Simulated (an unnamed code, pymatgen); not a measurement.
# From a powder pattern to the unit cell

Radiation: Cu Kα (mean) X-rays, λ = 1.54184 Å. One phase. It contains Bi, V and Mg.

Calculated pattern (pymatgen): kinematic powder X-ray diffraction, neutral independent atoms without anomalous dispersion, Lorentz-polarisation factor of an unpolarised beam without monochromator, no thermal factor. Listed are lines of intensity 2 or more between 10° and 100°.

2θ in degrees (relative intensity): 14.596 (85), 22.702 (33), 29.436 (20), 30.549 (42), 30.909 (42), 34.012 (100), 42.938 (9.3), 43.207 (36), 43.749 (31), 46.361 (20), 49.841 (10), 53.609 (15), 54.524 (18), 55.199 (7.5), 57.640 (20), 63.175 (24), 63.592 (10), 65.639 (7.0), 68.451 (2.2), 71.599 (6.5), 72.184 (7.1), 72.378 (4.1), 73.915 (7.4), 74.117 (21), 75.071 (18), 78.112 (2.9), 79.813 (3.6), 80.000 (6.1), 84.855 (2.7), 86.884 (4.1), 88.560 (5.2), 89.112 (4.5), 90.032 (10), 91.146 (5.9), 92.618 (2.4), 94.107 (2.1), 95.968 (8.7), 96.343 (3.6), 98.207 (3.0)

**Task.** Index the lines, give the cell and say what the absences tell of the space group.

The lines index on tetragonal axes, where 1/d² = (h² + k²)/a² + l²/c². Least squares over the listed lines gives 1/a² = 0.058390 and 1/c² = 0.006788 Å⁻².

```
2θ (°)  1/d² obs  hkl  1/d² calc
14.596   0.02715  002    0.02715
22.702   0.06518  101    0.06518
29.436   0.10861  004    0.10861
30.549   0.11678  110    0.11678
30.909   0.11948  103    0.11948
34.012   0.14393  112    0.14393
42.938   0.22539  114    0.22539
43.207   0.22809  105    0.22809
43.749   0.23357  200    0.23356
46.361   0.26071  202    0.26071
49.841   0.29874  211    0.29874
53.609   0.34216  204    0.34217
54.524   0.35304  213    0.35304
55.199   0.36115  116    0.36115
57.640   0.39101  107    0.39100
63.175   0.46165  215    0.46165
63.592   0.46712  220    0.46712
65.639   0.49428  222    0.49427
```

(The table shows the first 18 lines; the rest index alike.) Cell: a = 4.1384 Å, c = 12.1376 Å; volume 207.9 Å³.

All indices obey h+k+l=2n, so the lattice is body-centred (I). The space group sets no further condition on zones or rows. Absences alone leave I4, I-4, I4/m, I422, I4mm, I-4m2, I-42m and I4/mmm; intensities must choose among them.

The lines alone don't give the cell's content. In the model, 2 formula units of Mg2V2Bi fill the cell, 20.8 Å³ a site, density 5.74 g/cm³.

Structure used (Mg₂V₂Bi, I4/mmm (no. 139)):

| site | atom | x | y | z |
| --- | --- | --- | --- | --- |
| 2a | Bi | 0 | 0 | 0 |
| 4e | V | 1/2 | 1/2 | 0.0716 |
| 4d | Mg | 1/2 | 0 | 1/4 |

A made-up structure: cell and coordinates come from a PBEsol relaxation of a made-up starting structure.

What the underlying runs cost (Mg2V2Bi), all on 4 threads of Intel Xeon 6975P-C (Granite Rapids), shared host:

| program | run | level | atoms | k-mesh | cutoff | wall time |
| --- | --- | --- | --- | --- | --- | --- |
| pymatgen | X-ray powder pattern | – | – | – | – | 0.94 s |
| unnamed code | cell relaxation | PBEsol, spin-polarised | 5 | 9×9×9 | 420 eV | 1.8 min |

[Logs are printed without paths, hosts, clocks, repeated set-up lines and the standing remarks that a program may print on its own settings, such as how far it seeks lower states.]

[A formula made up here can match a known compound.]
